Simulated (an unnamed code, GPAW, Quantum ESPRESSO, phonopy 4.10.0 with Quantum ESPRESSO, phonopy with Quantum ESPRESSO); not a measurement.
# Ca3SiS (Pm-3m): zone-centre modes from displaced atoms

Is this structure of Ca3SiS (Pm-3m) stable at the zone centre?

Main program and level: Quantum ESPRESSO 7.5; DFT LDA, plane waves, GBRV ultrasoft pseudopotentials (first level).

The structure was built from a prototype and need not be the compound's stable phase.

## (1) The structure

The structure is cubic, space group Pm-3m (No. 221). The conventional cell has a = 5.794 Å, b = 5.794 Å, c = 5.794 Å, α = 90.00°, β = 90.00°, γ = 90.00°. Nearest to Si lie 12 Ca at 4.10 Å. S has 6 Ca at 2.90 Å nearest. Nearest to Ca lie 2 S at 2.90 Å. Farther neighbours and most contacts between anions are not listed.

## (2) A first look

A cheap run with smearing and empty bands tells whether the crystal has a gap, which sets the smearing width and the k meshes later on.

This step: DFT LDA, scalar-relativistic, plane waves, PAW; PAW set soft_1 (unnamed code).

File input.yaml:

```yaml
crystal:
  lattice:
    - [5.7936, 0.0, 0.0]
    - [0.0, 5.7936, 0.0]
    - [0.0, 0.0, 5.7936]
  atoms:
    - { symbol: Si, position: [0.0, 0.0, 0.0] }
    - { symbol: S, position: [0.5, 0.5, 0.5] }
    - { symbol: Ca, position: [0.5, 0.5, 0.0] }
    - { symbol: Ca, position: [0.5, 0.0, 0.5] }
    - { symbol: Ca, position: [0.0, 0.5, 0.5] }
kpoints:
  mp_grid: { grid: [4, 4, 4] }
hamiltonian:
  xc: lda
  pseudopotentials: { kind: paw, paw: { folder: soft_1 }, xc_functional: pbe }
scf:
  occupations: { method: gaussian, width: 0.1 }
output:
  forces: true
  stress: true
  eigenvalues: true
```

On the command line:

```sh
> dft run input.yaml --threads 4 --pin off --max-ram 9216MiB --backend cpu --events-out ev --progress --plain --runs-dir out
```

Numbers of over 12 decimals in the logs are rounded to 6 here.

The log of the run:

```text
Engine: dft, aarch64-unknown-linux-gnu
Pseudopotentials: kind: paw
Pseudopotential: Si, paw, valence charge 4, recommended cutoff 420 eV (normal), soft_1/Si.paw
Pseudopotential: S, paw, valence charge 6, recommended cutoff 420 eV (normal), soft_1/S.paw
Pseudopotential: Ca, paw, valence charge 10, recommended cutoff 420 eV (normal), soft_1/Ca.paw
Functional definition: SPW92
  exchange = slater_x
  correlation = pw_c
Crystal: 5 atoms, lattice volume = 194.467 Å³
Basis set: ecut = 420 eV, 3791 PW (Γ)
Bands: 25, of which v1, the nominal top of the filled ones, is band 20 counted from 1 (19 counted from 0)
Symmetry: 48 space group operations
Space group: Pm-3m (ITA 221), of the structure as read, at distance tolerance 5.8e-5 Å
k-points: 10 of 64
Non-local potential: Si, projectors of the file, l = 0: 2, l = 1: 2, l = 2: 1
Non-local potential: S, projectors of the file, l = 0: 2, l = 1: 2, l = 2: 1
[...]
--- Forces (eV/Å), atoms counted from 1 ---
  atom   1  Si    -0.00000000     0.00000000     0.00000000
  atom   2  S      0.00000000     0.00000000     0.00000000
  atom   3  Ca     0.00000000    -0.00000000     0.00000000
  atom   4  Ca     0.00000000    -0.00000000     0.00000000
  atom   5  Ca     0.00000000    -0.00000000     0.00000000
  max |Σ_I F_I| component: 6.85e-29 eV/Å
--- Stress (GPa, compression-positive) ---
       -8.056868       0.000000       0.000000
       -0.000000      -8.056868       0.000000
        0.000000       0.000000      -8.056868
  P = ⅓ Tr σ = -8.0569 GPa (-80.569 kbar)
--- Band table (eV; the first three rows and the last of 10) ---
  k-point 0: bands = [... 16 lower, 0.0138, 3.3508, 4.1019, 4.1019, 4.1019, 4.2380, 4.2380, 4.4290, ... 1 higher]
  k-point 1: bands = [... 16 lower, -0.0125, 2.5365, 3.7363, 3.7363, 4.1939, 4.5165, 4.5314, 5.0922, ... 1 higher]
  k-point 2: bands = [... 16 lower, -0.0381, 2.0385, 3.5755, 3.5755, 4.6119, 4.6210, 5.0550, 5.6966, ... 1 higher]
  k-point 9: bands = [... 16 lower, -0.8083, 2.9982, 2.9982, 2.9982, 4.8267, 4.8267, 4.8267, 5.6687, ... 1 higher]
[key lines of the parts left out:]
SCF converged after 8 iterations
Free energy (F): -6798.336190 eV
Fermi energy:    4.097795 eV
```

Wall time 0.85 s (4 threads of Arm Neoverse V2, shared host); peak memory 0.41 GiB; 2.9 s of CPU time.

Worked out from the results:

```yaml
pressure: -8.057 GPa
volume_per_atom: 38.89 Å³
gap_on_the_k_mesh: 0 eV
```

No gap opens on this mesh, so smearing is kept; the start stands at -8.1 GPa.

## (3) Relaxing the cell, Quantum ESPRESSO LDA

A level has its own equilibrium cell, which is sought here; levels that aren't relaxed below take the first one's cell. Plane waves with GBRV ultrasoft potentials: the basis doesn't move with the atoms and converges with the cutoff.

This step: DFT LDA, plane waves, GBRV ultrasoft pseudopotentials (Quantum ESPRESSO 7.5).

File relax.py:

```python
import os
import numpy as np
from ase.io import read, write
from ase.calculators.espresso import Espresso, EspressoProfile
from ase.constraints import FixSymmetry
from ase.optimize import BFGS
from ase.filters import FrechetCellFilter

def calculator(label):
    return Espresso(profile=EspressoProfile(command='mpirun -n 4 pw.x -nk 4', pseudo_dir=os.path.abspath('pseudo')), directory=label,
                    pseudopotentials={'Si': 'Si.upf', 'S': 'S.upf', 'Ca': 'Ca.upf'}, kpts=(6, 6, 6),
                    input_data=dict(ecutwfc=54.0, ecutrho=324.0, occupations='smearing', smearing='fd', degauss=0.00735, conv_thr=1e-10,
                                    mixing_beta=0.7, electron_maxstep=200, tprnfor=True, tstress=True, disk_io='none'))

atoms = read('POSCAR')
atoms.set_constraint(FixSymmetry(atoms, symprec=1e-3))
atoms.calc = calculator('relax')
opt = BFGS(FrechetCellFilter(atoms), trajectory='relax.traj')
if not opt.run(fmax=0.002, steps=80):
    raise RuntimeError('relaxation not converged')
print('cell', atoms.cell.cellpar().round(4), 'volume per atom', round(atoms.get_volume() / len(atoms), 4))
```

File POSCAR:

```
Si S  Ca
 1.0000000000000000
     5.7935999999999996    0.0000000000000000    0.0000000000000000
     0.0000000000000000    5.7935999999999996    0.0000000000000000
     0.0000000000000000    0.0000000000000000    5.7935999999999996
 Si  S   Ca 
   1   1   3
Direct
  0.0000000000000000  0.0000000000000000  0.0000000000000000
  0.5000000000000000  0.5000000000000000  0.5000000000000000
  0.5000000000000000  0.5000000000000000  0.0000000000000000
  0.5000000000000000  0.0000000000000000  0.5000000000000000
  0.0000000000000000  0.5000000000000000  0.5000000000000000
```

On the command line:

```sh
> python relax.py
```

The log of the run:

```text
[clock times left out]
Step          Energy          fmax
BFGS:    0    -3518.677939        1.946565
BFGS:    1    -3518.837895        1.897640
BFGS:    2    -3519.852089        1.462215
BFGS:    3    -3520.555367        0.855242
BFGS:    4    -3520.829165        0.022493
BFGS:    5    -3520.829307        0.003395
BFGS:    6    -3520.829312        0.000000
cell [ 5.1052  5.1052  5.1052 90.     90.     90.    ] volume per atom 26.6109
```

Hardware: 4 MPI ranks.

Relaxation path:

```
step  energy less that of the first step (eV)  volume (Å³)
   1                                   0.0000       194.47
   2                                  -0.1600       191.25
   3                                  -1.1741       169.62
   4                                  -1.8774       150.44
   5                                  -2.1512       133.43
   6                                  -2.1514       133.00
   7                                  -2.1514       133.05
```

```
conventional cell, symmetrised  before  after   change
                         a (Å)   5.794  5.105  -11.9 %
                         b (Å)   5.794  5.105  -11.9 %
                         c (Å)   5.794  5.105  -11.9 %
              volume (Å³/atom)   38.89  26.61  -31.6 %
```

The relaxed structure:

```
Si S Ca
1.0
     5.10517    0.00000    0.00000
     0.00000    5.10517    0.00000
     0.00000    0.00000    5.10517
Si S Ca
1 1 3
Direct
  0.00000 0.00000 0.00000
  0.50000 0.50000 0.50000
  0.50000 0.50000 0.00000
  0.50000 0.00000 0.50000
  0.00000 0.50000 0.50000
```

Numbers from this step:

```
volume per atom : 26.61 Å³
```

The cutoff is raised for this step, since the stress converges more slowly than the forces and a low one would shrink the cell.

## (4) Displaced cells, Quantum ESPRESSO LDA (own cell)

At the zone centre all cells move alike, so single atoms of the unit cell are moved, by 0.02 Å along the few directions that symmetry leaves unlike.

File forces.py:

```python
import os
import numpy as np
from ase.io import read, write
from ase.calculators.espresso import Espresso, EspressoProfile
from glob import glob

def calculator(label):
    return Espresso(profile=EspressoProfile(command='mpirun -n 4 pw.x -nk 4', pseudo_dir=os.path.abspath('pseudo')), directory=label,
                    pseudopotentials={'Si': 'Si.upf', 'S': 'S.upf', 'Ca': 'Ca.upf'}, kpts=(6, 6, 6),
                    input_data=dict(ecutwfc=40.0, ecutrho=240.0, occupations='smearing', smearing='fd', degauss=0.00735, conv_thr=1e-10,
                                    mixing_beta=0.7, electron_maxstep=200, tprnfor=True, tstress=False, disk_io='none'))

forces = []
for name in sorted(glob('POSCAR-*')):
    atoms = read(name, format='vasp')
    atoms.calc = calculator(name.replace('POSCAR', 'disp'))
    forces.append(atoms.get_forces())
    print(name, 'energy', round(atoms.get_potential_energy(), 6), 'eV  largest force', round(float(abs(forces[-1]).max()), 5), 'eV/A', flush=True)
np.save('forces.npy', np.array(forces))
```

File POSCAR:

```
Si S  Ca
 1.0000000000000000
     5.1051687999999977    0.0000000000000000    0.0000000000000000
     0.0000000000000000    5.1051687999999977    0.0000000000000000
     0.0000000000000000    0.0000000000000000    5.1051687999999977
 Si  S   Ca 
   1   1   3
Direct
  0.0000000000000000  0.0000000000000000  0.0000000000000000
  0.5000000000000000  0.5000000000000000  0.5000000000000000
  0.5000000000000000  0.5000000000000000  0.0000000000000000
  0.5000000000000000  0.0000000000000000  0.5000000000000000
  0.0000000000000000  0.5000000000000000  0.5000000000000000
```

File displace.py:

```python
import phonopy
from phonopy.interface.calculator import read_crystal_structure, write_supercells_with_displacements

cell, info = read_crystal_structure('POSCAR', interface_mode='vasp')
ph = phonopy.Phonopy(cell, supercell_matrix=[1, 1, 1], primitive_matrix='P')
ph.generate_displacements(distance=0.02)
write_supercells_with_displacements('vasp', ph.supercell, ph.supercells_with_displacements)
ph.save('phonopy_disp.yaml')
print(len(ph.supercells_with_displacements), 'displaced supercells of', len(ph.supercell), 'atoms')
```

On the command line:

```sh
> python displace.py
> python forces.py
```

The log of the run:

```text
POSCAR-001 energy -3520.824002 eV  largest force 0.01732 eV/A
POSCAR-002 energy -3520.821791 eV  largest force 0.22152 eV/A
POSCAR-003 energy -3520.822627 eV  largest force 0.19886 eV/A
```

The largest force components lie between 0.017 and 0.22 eV/Å. The forces are taken at 40 Ry, well under the cutoff of the relaxation, so they carry a larger basis error.

## (5) Force constants by phonopy, Quantum ESPRESSO LDA (own cell)

Forces over shifts give the constants, symmetry fills in the rest, and the drift of the forces is removed so that the acoustic modes vanish at Γ.

File phonons.py:

```python
import numpy as np
import phonopy

ph = phonopy.load('phonopy_disp.yaml', produce_fc=False, is_nac=False)
f = np.load('forces.npy')
ph.forces = f - f.mean(axis=1, keepdims=True)
ph.produce_force_constants()
ph.symmetrize_force_constants()
ph.run_qpoints([[0, 0, 0]])
print('THz', np.round(ph.qpoints.frequencies[0], 3))
ph.set_irreps([0, 0, 0], degeneracy_tolerance=0.05)
ph.show_irreps()
```

On the command line:

```sh
> python phonons.py
```

The log of the run:

```text
THz [-2.353 -2.353 -2.353 -0.    -0.     0.     1.204  1.204  1.204  4.655
  4.655  4.655 12.589 12.589 12.589]

-------------------------------
  Irreducible representations
-------------------------------
q-point: [0. 0. 0.]
Point group: m-3m
Point group at q-point: m-3m

Original rotation matrices:

     1         2         3         4         5         6
 --------  --------  --------  --------  --------  --------
  1  0  0  -1  0  0   0 -1  0   0  1  0  -1  0  0   1  0  0
  0  1  0   0 -1  0   1  0  0  -1  0  0   0 -1  0   0  1  0
  0  0  1   0  0 -1   0  0  1   0  0 -1   0  0  1   0  0 -1

     7         8         9        10        11        12
 --------  --------  --------  --------  --------  --------
  0  1  0   0 -1  0   1  0  0  -1  0  0   0 -1  0   0  1  0
 -1  0  0   1  0  0   0 -1  0   0  1  0  -1  0  0   1  0  0
  0  0  1   0  0 -1   0  0 -1   0  0  1   0  0 -1   0  0  1

    13        14        15        16        17        18
 --------  --------  --------  --------  --------  --------
 -1  0  0   1  0  0   0  1  0   0 -1  0   0  0  1   0  0 -1
  0  1  0   0 -1  0   1  0  0  -1  0  0   1  0  0  -1  0  0
  0  0 -1   0  0  1   0  0 -1   0  0  1   0  1  0   0 -1  0

    19        20        21        22        23        24
 --------  --------  --------  --------  --------  --------
  0  0  1   0  0 -1   0  0  1   0  0 -1   0  0  1   0  0 -1
  0 -1  0   0  1  0  -1  0  0   1  0  0   0  1  0   0 -1  0
  1  0  0  -1  0  0   0 -1  0   0  1  0  -1  0  0   1  0  0

    25        26        27        28        29        30
 --------  --------  --------  --------  --------  --------
  0  0 -1   0  0  1   0  0 -1   0  0  1   0  0 -1   0  0  1
  1  0  0  -1  0  0   0 -1  0   0  1  0  -1  0  0   1  0  0
  0 -1  0   0  1  0  -1  0  0   1  0  0   0  1  0   0 -1  0

    31        32        33        34        35        36
 --------  --------  --------  --------  --------  --------
  0  0 -1   0  0  1   0  1  0   0 -1  0   1  0  0  -1  0  0
[...]
37        38        39        40        41        42
 --------  --------  --------  --------  --------  --------
[...]
43        44        45        46        47        48
 --------  --------  --------  --------  --------  --------
[...]
Transformation matrix:

 1.000  0.000  0.000
 0.000  1.000  0.000
 0.000  0.000  1.000

Rotation matrices after transformation matrix:

     E         i        C4        S4       C4^2       sgh
 --------  --------  --------  --------  --------  --------
[...]
C4        S4       C4^2       sgh       C2        sgd
 --------  --------  --------  --------  --------  --------
[...]
C4^2       sgh       C2        sgd       C3        S6
 --------  --------  --------  --------  --------  --------
[...]
C2        sgd       C3        S6        C4        S4
 --------  --------  --------  --------  --------  --------
[...]
C3        S6        C2        sgd       C3        S6
 --------  --------  --------  --------  --------  --------
[...]
C4        S4        C3        S6        C4        S4
 --------  --------  --------  --------  --------  --------
[...]
0  1  0   0 -1  0   0  0  1   0  0 -1   0  0  1   0  0 -1
  1  0  0  -1  0  0   1  0  0  -1  0  0   0 -1  0   0  1  0

    C3        S6        C2        sgd       C3        S6
 --------  --------  --------  --------  --------  --------
  0 -1  0   0  1  0  -1  0  0   1  0  0   0 -1  0   0  1  0
  0  0  1   0  0 -1   0  0  1   0  0 -1   0  0 -1   0  0  1
 -1  0  0   1  0  0   0  1  0   0 -1  0   1  0  0  -1  0  0

    C2        sgd       C3        S6        C4        S4
 --------  --------  --------  --------  --------  --------
 -1  0  0   1  0  0   0  1  0   0 -1  0   1  0  0  -1  0  0
  0  0 -1   0  0  1   0  0 -1   0  0  1   0  0 -1   0  0  1
  0 -1  0   0  1  0  -1  0  0   1  0  0   0  1  0   0 -1  0

Character table:

  1 (  -2.353): T1u
    ( 3,   0.0) ( 3, 180.0) ( 1,   0.0) ( 1, 180.0) ( 1, 180.0) ( 1,   0.0)
    ( 1,   0.0) ( 1, 180.0) ( 1, 180.0) ( 1,   0.0) ( 1, 180.0) ( 1,   0.0)
    ( 1, 180.0) ( 1,   0.0) ( 1, 180.0) ( 1,   0.0) ( 0,   0.0) ( 0,   0.0)
    ( 1, 180.0) ( 1,   0.0) ( 0,   0.0) ( 0,   0.0) ( 1,   0.0) ( 1, 180.0)
    ( 0,   0.0) ( 0,   0.0) ( 1, 180.0) ( 1,   0.0) ( 0,   0.0) ( 0,   0.0)
    ( 1,   0.0) ( 1, 180.0) ( 0,   0.0) ( 0,   0.0) ( 1,   0.0) ( 1, 180.0)
    ( 0,   0.0) ( 0,   0.0) ( 1, 180.0) ( 1,   0.0) ( 0,   0.0) ( 0,   0.0)
    ( 1, 180.0) ( 1,   0.0) ( 0,   0.0) ( 0,   0.0) ( 1,   0.0) ( 1, 180.0)

  4 (  -0.000): T1u
    ( 3,   0.0) ( 3, 180.0) ( 1,   0.0) ( 1, 180.0) ( 1, 180.0) ( 1,   0.0)
    ( 1,   0.0) ( 1, 180.0) ( 1, 180.0) ( 1,   0.0) ( 1, 180.0) ( 1,   0.0)
    ( 1, 180.0) ( 1,   0.0) ( 1, 180.0) ( 1,   0.0) ( 0,   0.0) ( 0,   0.0)
    ( 1, 180.0) ( 1,   0.0) ( 0,   0.0) ( 0,   0.0) ( 1,   0.0) ( 1, 180.0)
    ( 0,   0.0) ( 0,   0.0) ( 1, 180.0) ( 1,   0.0) ( 0,   0.0) ( 0,   0.0)
    ( 1,   0.0) ( 1, 180.0) ( 0,   0.0) ( 0,   0.0) ( 1,   0.0) ( 1, 180.0)
    ( 0,   0.0) ( 0,   0.0) ( 1, 180.0) ( 1,   0.0) ( 0,   0.0) ( 0,   0.0)
    ( 1, 180.0) ( 1,   0.0) ( 0,   0.0) ( 0,   0.0) ( 1,   0.0) ( 1, 180.0)

  7 (   1.204): T2u
[...]
10 (   4.655): T1u
[...]
13 (  12.589): T1u
    ( 3,   0.0) ( 3, 180.0) ( 1,   0.0) ( 1, 180.0) ( 1, 180.0) ( 1,   0.0)
    ( 1,   0.0) ( 1, 180.0) ( 1, 180.0) ( 1,   0.0) ( 1, 180.0) ( 1,   0.0)
    ( 1, 180.0) ( 1,   0.0) ( 1, 180.0) ( 1,   0.0) ( 0,   0.0) ( 0,   0.0)
    ( 1, 180.0) ( 1,   0.0) ( 0,   0.0) ( 0,   0.0) ( 1,   0.0) ( 1, 180.0)
    ( 0,   0.0) ( 0,   0.0) ( 1, 180.0) ( 1,   0.0) ( 0,   0.0) ( 0,   0.0)
    ( 1,   0.0) ( 1, 180.0) ( 0,   0.0) ( 0,   0.0) ( 1,   0.0) ( 1, 180.0)
    ( 0,   0.0) ( 0,   0.0) ( 1, 180.0) ( 1,   0.0) ( 0,   0.0) ( 0,   0.0)
    ( 1, 180.0) ( 1,   0.0) ( 0,   0.0) ( 0,   0.0) ( 1,   0.0) ( 1, 180.0)
```

Worked out from the results:

```
highest optical zone-centre mode (no LO-TO term) : 419.9 cm⁻¹
lowest optical zone-centre mode                  : -78.48 cm⁻¹
```

No LO-TO term; unit eigenvectors of the mass-weighted matrix. The modes at Γ (shares of kinetic energy by element, %) (negative means imaginary):

```
mode  frequency (cm⁻¹)  symmetry  Si %  S %  Ca %
   1             -78.5       T1u    61    2    38
   2             -78.5       T1u    61    2    38
   3             -78.5       T1u    61    2    38
   4               0.0       T1u    16   18    67
   5               0.0       T1u    16   18    67
   6               0.0       T1u    16   18    67
   7              40.2       T2u     0    0   100
   8              40.2       T2u     0    0   100
   9              40.2       T2u     0    0   100
  10             155.3       T1u    24   31    45
  11             155.3       T1u    24   31    45
  12             155.3       T1u    24   31    45
  13             419.9       T1u     0   49    51
  14             419.9       T1u     0   49    51
  15             419.9       T1u     0   49    51
```

Displacements in mode 2 (-78.5 cm⁻¹), the largest set to 1:
```
Si1  0.13 -0.36  1.00
S2   0.02 -0.06  0.17
Ca3 -0.06  0.17  0.09
Ca4 -0.06 -0.03 -0.46
Ca5  0.01  0.17 -0.46
```

Displacements in mode 13 (419.9 cm⁻¹), the largest set to 1:
```
Si1  0.00  0.00  0.01
S2   0.00  0.32 -1.00
Ca3  0.00  0.02  0.91
Ca4  0.00 -0.29 -0.06
Ca5  0.00  0.02 -0.06
```

The lowest optical mode at Γ is imaginary, 78i cm⁻¹.

## (6) Forces on displaced atoms, GPAW LDA dzp

Atomic orbitals (dzp) on a grid make a smaller and less complete basis than plane waves.

This step: DFT LDA, scalar-relativistic, numerical atomic orbitals (dzp), GPAW PAW setups (GPAW 26.7.0).

File forces.py:

```python
import os
import numpy as np
from ase.io import read, write
from gpaw import GPAW, FermiDirac
from glob import glob
from ase.parallel import parprint, world

def calculator(label):
    return GPAW(mode='lcao', basis='dzp', h=0.14, xc='LDA', kpts={'size': (8, 8, 8), 'gamma': True},
                occupations=FermiDirac(0.1), convergence={'density': 1e-7}, maxiter=200, txt=label + '.txt')

forces = []
for name in sorted(glob('POSCAR-*')):
    atoms = read(name, format='vasp')
    atoms.calc = calculator(name.replace('POSCAR', 'disp'))
    forces.append(atoms.get_forces())
    parprint(name, 'energy', round(atoms.get_potential_energy(), 6), 'eV  largest force', round(float(abs(forces[-1]).max()), 5), 'eV/A', flush=True)
if world.rank == 0:
    np.save('forces.npy', np.array(forces))
```

POSCAR is that of step 4.

displace.py is that of step 4.

On the command line:

```sh
> python displace.py
> mpirun -n 4 gpaw python forces.py
```

The log of the run:

```text
POSCAR-001 energy -21.18327 eV  largest force 0.01703 eV/A
POSCAR-002 energy -21.180886 eV  largest force 0.25036 eV/A
```

The run was cut off at its time limit.

The time allotted to this level ran out, so this level gives no phonons.

## (7) What came out

| Quantity | Value |
| --- | --- |
| space group after relaxation | Pm-3m |
| highest optical zone-centre mode (no LO-TO term) (first level) | 419.9 cm⁻¹ |

In words: With Quantum ESPRESSO LDA the optical modes of Ca3SiS at the zone centre run from 78i to 420 cm⁻¹, so the structure is a saddle point at this level. No phonons were obtained from GPAW LDA dzp. These are harmonic frequencies at zero temperature: anharmonic shifts and linewidths and thermal expansion are left out. The functional closes or nearly closes the gap here, so the crystal was run with smearing as for a metal, whatever it is in nature. The unnamed code's run uses PAW files made for PBE under another functional. The structure is a hypothetical one, built on a prototype.

[Host names and launcher messages were left out of these logs when they were recorded.]

[Logs are printed without paths, hosts, clocks, repeated set-up lines and the standing remarks that a program may print on its own settings, such as how far it seeks lower states.]

[Hosts, paths, dates, database ids (printed as entryN), source tags and the programs' standing remarks are cut or masked in the printed files.]
